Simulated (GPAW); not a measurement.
## 1T-MnCl2 monolayer: simulated STM images

Aim: Tersoff-Hamann images of 1T-MnCl2 monolayer at several biases.

Program: GPAW 26.7.0. Level of theory: GPAW, PAW setups; layer in a repeated cell with vacuum, relaxation of atoms and in-plane cell, in the first sound run; inputs show where later runs differ. Results are calculated unless marked as measured.

### 1. The structure

The cell holds 3 atoms: 2 Cl and 1 Mn. Cell: a = 3.720 Å, b = 3.720 Å, c = 15.959 Å, α = 90.0°, β = 90.0°, γ = 120.0°. Vacuum lies along c.

Structure file:

```cif
data_structure
_symmetry_space_group_name_H-M 'P 1'
_symmetry_Int_Tables_number 1
_cell_length_a 3.7200
_cell_length_b 3.7200
_cell_length_c 15.9587
_cell_angle_alpha 90.000
_cell_angle_beta 90.000
_cell_angle_gamma 120.000
_cell_volume 191.26
loop_
_atom_site_label
_atom_site_type_symbol
_atom_site_fract_x
_atom_site_fract_y
_atom_site_fract_z
_atom_site_occupancy
Cl1 Cl 0.66667 0.33333 0.43863 1
Mn2 Mn 0.00000 0.00000 0.50000 1
Cl3 Cl 0.33333 0.66667 0.56137 1
```

### 2. Relaxing the atoms

Forces are removed first; all later runs use this geometry.

run.py reads:

```python
import json
import numpy as np
from ase import Atoms
from ase.filters import FrechetCellFilter
from ase.optimize import BFGS
from gpaw import GPAW, PW

slab = Atoms(
    ['Cl', 'Mn', 'Cl'],
    positions=[
        [1.86000, 1.07387, 7.00000],
        [0.00000, 0.00000, 7.97937],
        [-0.00000, 2.14774, 8.95873]],
    cell=[[3.72, 0.0, 0.0], [-1.86, 3.22161, 0.0], [0.0, 0.0, 15.9587]],
    pbc=[True, True, True],
    magmoms=[0.0, 4.0, 0.0])

slab.calc = GPAW(mode=PW(600), xc='PBE', kpts={'size': (9, 9, 1), 'gamma': True},
                 occupations={'name': 'fermi-dirac', 'width': 0.05}, nbands='160%',
                 convergence={'density': 1e-05}, maxiter=200,
                 symmetry={'tolerance': 1e-3}, txt='slab.txt')
result = {}
# The in-plane cell is free; stress needs a cell that repeats along all three vectors
path = []
opt = BFGS(FrechetCellFilter(slab, mask=[1, 1, 0, 0, 0, 1]), maxstep=0.2)
opt.attach(lambda: path.append((slab.get_potential_energy(), slab.positions.tolist(), slab.get_forces().tolist())))
result['relaxed'] = bool(opt.run(fmax=0.02, steps=45))
result['path'] = path
result['cell'] = slab.cell.tolist()
print('in-plane lattice', slab.cell.cellpar().round(4)[[0, 1, 5]])
energy = slab.get_potential_energy()
fermi = slab.calc.get_fermi_level()
v = slab.calc.get_electrostatic_potential().mean((0, 1)) - fermi
n = slab.calc.get_pseudo_density().mean((0, 1))
L = slab.cell[2, 2]
z = np.arange(len(v)) * L / len(v)
low, high = slab.positions[:, 2].min(), slab.positions[:, 2].max()
below, above = np.interp([low - 4.8, high + 4.8], z, v)
slopes = [np.interp(x, z, np.gradient(v, z)) for x in (low - 4.8, high + 4.8)]
eps = np.array([[slab.calc.get_eigenvalues(k, s) for k in range(len(slab.calc.get_ibz_k_points()))]
                for s in range(slab.calc.get_number_of_spins())]) - fermi
top, bottom = eps[eps < 0].max(), eps[eps > 0].min()
dipole = slab.get_dipole_moment()[2]
print(f'energy {energy:.4f} eV, Fermi level {fermi:.4f} eV, dipole {dipole:.5f} e A')
print(f'potential 4.8 A off the faces, from the Fermi level: lower {below:.4f} eV, upper {above:.4f} eV')
print(f'slope of the potential there: lower {slopes[0]:.5f}, upper {slopes[1]:.5f} eV/A')
print(f'nearest levels on the mesh: {top:.4f} and {bottom:.4f} eV')
print('magnetic moment', round(slab.get_magnetic_moment(), 3))
result.update(energy=energy, fermi=fermi, dipole=dipole, below=below, above=above, slopes=slopes, edges=[top, bottom],
              z=z.tolist(), v=v.tolist(), n=n.tolist(), positions=slab.positions.tolist(),
              forces=slab.get_forces(apply_constraint=False).tolist(), moments=slab.get_magnetic_moments().tolist())
json.dump(result, open('result.json', 'w'))
```

The run is started by

```sh
$ OMP_NUM_THREADS=1 OPENBLAS_NUM_THREADS=1 python run.py
```

The program printed:

```text
Step          Energy          fmax
BFGS:    0      -15.226687        3.331736
BFGS:    1      -15.661563        2.557115
BFGS:    2      -16.289418        0.856801
BFGS:    3      -16.349218        0.429028
BFGS:    4      -16.364373        0.435338
BFGS:    5      -16.378443        0.503454
BFGS:    6      -16.407342        0.528815
BFGS:    7      -16.438888        0.415969
BFGS:    8      -16.462014        0.189023
BFGS:    9      -16.468487        0.043781
BFGS:   10      -16.468869        0.002558
in-plane lattice [  3.7133   3.7133 120.    ]
energy -16.4689 eV, Fermi level -2.1080 eV, dipole 0.00035 e A
potential 4.8 A off the faces, from the Fermi level: lower 5.4030 eV, upper 5.4019 eV
slope of the potential there: lower 0.00027, upper 0.00032 eV/A
nearest levels on the mesh: -0.9041 and 0.9064 eV
magnetic moment 5.0
```

Elapsed: 30 min, on 1 thread of Arm Neoverse N1, shared host; peak memory 0.46 GiB.

Numbers from this step:

| Quantity | Value |
| --- | --- |
| dipole along the normal | 3.45e-4 e·Å |
| levels nearest the Fermi level on the mesh | -0.9041, 0.9064 eV from the Fermi level |
| site moments | 0.06945, 4.360, 0.06945 μB |
| sum of the site moments | 4.499 μB |

Electrostatic potential energy of an electron (without an applied field's), less the Fermi level, planar mean against z:

z (Å), electrostatic potential energy of an electron (without an applied field's), less the Fermi level, planar mean (eV) and a bar from the least value:
```
        0        5.4 ##############################
        1        5.4 ##############################
        2        5.4 ##############################
        3        5.4 ##############################
        4        5.4 ##############################
        5        5.2 ##############################
        6        0.2 ###################
        7       -6.3 ######
        8       -9.1 
        9       -7.1 ####
       10        0.8 #####################
       11        5.2 ##############################
       12        5.4 ##############################
       13        5.4 ##############################
       14        5.4 ##############################
       15        5.4 ##############################
```

Table of pseudo valence density, planar mean by z:

| z (Å) | pseudo valence density, planar mean (e/Å³) |
| --- | --- |
| 3.5 | 7.6e-5 |
| 4.0 | 3.9e-4 |
| 4.5 | 0.00208 |
| 5.0 | 0.0114 |
| 5.5 | 0.0628 |
| 6.0 | 0.268 |
| 6.5 | 0.385 |
| 7.0 | 0.429 |
| 7.5 | 0.563 |
| 8.0 | 1.50 |
| 8.5 | 0.506 |
| 9.0 | 0.433 |
| 9.5 | 0.386 |
| 10.0 | 0.245 |
| 10.5 | 0.0550 |
| 11.0 | 0.00996 |
| 11.5 | 0.00183 |
| 12.0 | 3.5e-4 |
| 12.5 | 6.7e-5 |

Site moment by atom:

| atom | site moment (μB) |
| --- | --- |
| Cl1 | 0.07 |
| Mn2 | 4.36 |
| Cl3 | 0.07 |

The relaxation lowered the energy of the cell by 1.24 eV (energies extrapolated to zero smearing; the optimiser's log prints free energies). The largest force left on a free atom is 0.0024 eV/Å.

### 3. Plane waves, PBE

With the geometry fixed, the planar mean of the potential gives the vacuum level on each side.

This step: GPAW, PAW setups; slab in vacuum (GPAW 26.7.0).

The cell differs from the one that the last finished run ended in (c 15.959 → 16.776 Å).

run.py reads:

```python
import json
import numpy as np
from ase import Atoms
from ase.dft.stm import STM
from gpaw import GPAW, PW

slab = Atoms(
    ['Cl', 'Mn', 'Cl'],
    positions=[
        [1.85663, 1.07193, 7.00000],
        [-0.00000, 0.00000, 8.38794],
        [0.00000, 2.14385, 9.77588]],
    cell=[[3.71326, 0.0, 0.0], [-1.85663, 3.21578, 0.0], [0.0, 0.0, 16.7759]],
    pbc=[True, True, False],
    magmoms=[0.0, 4.0, 0.0])

slab.calc = GPAW(mode=PW(400), xc='PBE', kpts={'size': (9, 9, 1), 'gamma': True},
                 occupations={'name': 'fermi-dirac', 'width': 0.05}, nbands='160%',
                 convergence={'density': 1e-05}, maxiter=200,
                 poissonsolver={'dipolelayer': 'xy'},
                 symmetry={'tolerance': 1e-3}, txt='slab.txt')
result = {}
energy = slab.get_potential_energy()
fermi = slab.calc.get_fermi_level()
v = slab.calc.get_electrostatic_potential().mean((0, 1)) - fermi
n = slab.calc.get_pseudo_density().mean((0, 1))
L = slab.cell[2, 2]
z = np.arange(len(v)) * L / len(v)
low, high = slab.positions[:, 2].min(), slab.positions[:, 2].max()
below, above = np.interp([low - 4.8, high + 4.8], z, v)
slopes = [np.interp(x, z, np.gradient(v, z)) for x in (low - 4.8, high + 4.8)]
eps = np.array([[slab.calc.get_eigenvalues(k, s) for k in range(len(slab.calc.get_ibz_k_points()))]
                for s in range(slab.calc.get_number_of_spins())]) - fermi
top, bottom = eps[eps < 0].max(), eps[eps > 0].min()
dipole = slab.get_dipole_moment()[2]
print(f'energy {energy:.4f} eV, Fermi level {fermi:.4f} eV, dipole {dipole:.5f} e A')
print(f'potential 4.8 A off the faces, from the Fermi level: lower {below:.4f} eV, upper {above:.4f} eV')
print(f'slope of the potential there: lower {slopes[0]:.5f}, upper {slopes[1]:.5f} eV/A')
print(f'nearest levels on the mesh: {top:.4f} and {bottom:.4f} eV')
print('magnetic moment', round(slab.get_magnetic_moment(), 3))
result.update(energy=energy, fermi=fermi, dipole=dipole, below=below, above=above, slopes=slopes, edges=[top, bottom],
              z=z.tolist(), v=v.tolist(), n=n.tolist(), positions=slab.positions.tolist(),
              forces=slab.get_forces(apply_constraint=False).tolist(), moments=slab.get_magnetic_moments().tolist())

# Images need the states of the whole zone, up to time reversal
slab.calc = slab.calc.fixed_density(symmetry={'point_group': False}, txt='states.txt', nbands='220%',
                                    convergence={'bands': 'CBM+0.8'})
stm = STM(slab)
result['stm'] = []
for bias in [-0.5, 0.5]:
    height = high + 4.0
    current = stm.get_averaged_current(bias, height)
    x, y, h = stm.scan(bias, current)
    i, f = divmod(height / L * stm.ldos.shape[2], 1)
    I = abs((1 - f) * stm.ldos[:, :, int(i)] + f * stm.ldos[:, :, int(i) + 1])
    print(f'bias {bias} V: mean current at 4.0 A {current:.4e}, corrugation {np.ptp(h):.4f} A')
    result['stm'].append(dict(bias=bias, current=current, h=(h - high).tolist(), I=I.tolist()))
json.dump(result, open('result.json', 'w'))
```

The program printed:

```text
energy -16.3960 eV, Fermi level -2.2683 eV, dipole -0.00018 e A
potential 4.8 A off the faces, from the Fermi level: lower 5.4013 eV, upper 5.4042 eV
slope of the potential there: lower -0.00003, upper 0.00003 eV/A
nearest levels on the mesh: -0.9026 and 0.9051 eV
magnetic moment 5.0
bias -0.5 V: mean current at 4.0 A 0.0000e+00, corrugation 0.0000 A
bias 0.5 V: mean current at 4.0 A 0.0000e+00, corrugation 0.0000 A
```

It took 6.1 min on 1 thread; peak memory 0.46 GiB.

This step gave:

```yaml
dipole_along_the_normal: -1.83e-4 e·Å
levels_nearest_the_fermi_level_on_the_mesh: -0.9026, 0.9051 eV from the Fermi level
upper_work_function: 5.404 eV
lower_work_function: 5.401 eV
site_moments: 0.06867, 4.359, 0.06867 μB
upper_ionisation_energy: 6.307 eV
sum_of_the_site_moments: 4.496 μB
```

Table of electrostatic potential energy of an electron (without an applied field's), less the Fermi level, planar mean by z:

| z (Å) | electrostatic potential energy of an electron (without an applied field's), less the Fermi level, planar mean (eV) |
| --- | --- |
| 0.0 | 5.40 |
| 0.5 | 5.40 |
| 1.0 | 5.40 |
| 1.5 | 5.40 |
| 2.0 | 5.40 |
| 2.5 | 5.40 |
| 3.0 | 5.40 |
| 3.5 | 5.40 |
| 4.0 | 5.40 |
| 4.5 | 5.39 |
| 5.0 | 5.35 |
| 5.5 | 5.15 |
| 6.0 | 4.06 |
| 6.5 | -1.51 |
| 7.0 | -13.0 |
| 7.5 | -4.93 |
| 8.0 | -5.92 |
| 8.5 | -8.79 |
| 9.0 | -3.95 |
| 9.5 | -9.09 |
| 10.0 | -8.96 |
| 10.5 | 2.03 |
| 11.0 | 4.78 |
| 11.5 | 5.29 |
| 12.0 | 5.38 |
| 12.5 | 5.40 |
| 13.0 | 5.40 |
| 13.5 | 5.40 |
| 14.0 | 5.40 |
| 14.5 | 5.40 |
| 15.0 | 5.40 |
| 15.5 | 5.40 |
| 16.0 | 5.40 |
| 16.5 | 5.40 |

The pseudo valence density, planar mean by z:

z (Å), pseudo valence density, planar mean (e/Å³) and a bar from the least value:
```
     0.00       0.00 
     0.63       0.00 
     1.05       0.00 
     1.68       0.00 
     2.31       0.00 
     2.94       0.00 
     3.36       0.00 
     3.98       0.00 
     4.61       0.00 
     5.24       0.01 
     5.66       0.03 #
     6.29       0.20 #####
     6.92       0.38 ##########
     7.34       0.44 ###########
     7.97       0.66 ################
     8.60       1.20 ##############################
     9.23       0.40 ##########
     9.65       0.41 ##########
    10.28       0.32 ########
    10.90       0.05 #
    11.32       0.01 
    11.95       0.00 
    12.58       0.00 
    13.21       0.00 
    13.63       0.00 
    14.26       0.00 
    14.89       0.00 
    15.52       0.00 
    15.94       0.00 
    16.57       0.00
```

The layer is gapped, so the Fermi level lies somewhere inside the gap, set by smearing and numerics, and these work functions are no property of the material; the band edges below the vacuum level are. The potential is flat to 3.3e-5 eV/Å where it is read, so the vacuum is wide enough. At -0.5 and 0.5 V the search found no usable constant-current contour near the set height, since the window lies inside the gap and carries no current, so the printed corrugation is no image; it is left out.

### 4. What came out

| Property | Result |
| --- | --- |
| work function, both faces (Fermi level placed in the gap by the smearing) | 5.40 eV |
| ionisation energy from the upper face (highest filled level on the mesh) | 6.31 eV |
| electron affinity from the upper face (lowest empty Kohn-Sham level on the mesh) | 4.50 eV |
| dipole along the normal | -1.8e-4 e Å |

In words: With plane waves and PBE the ionisation energy from the upper face is 6.31 eV and the Kohn-Sham electron affinity 4.50 eV. The levels nearest the Fermi level on the mesh lie 1.81 eV apart, so the slab is gapped there: the smearing puts the Fermi level inside the gap, and from either face the ionisation energy is the work function plus 0.90 eV. Both are Kohn-Sham levels on the mesh, and semilocal gaps are too small, so the affinity tends to come out too large and the ionisation energy too small. One magnetic start was tried; another order may lie lower. The layer's cell and atoms come from the relaxation; spin-orbit coupling and temperature are left out.

[Logs are printed without paths, hosts, clocks, repeated set-up lines and the standing remarks that a program may print on its own settings, such as how far it seeks lower states.]

[Hosts, paths, dates, database ids (printed as entryN), source tags and the programs' standing remarks are cut or masked in the printed files.]
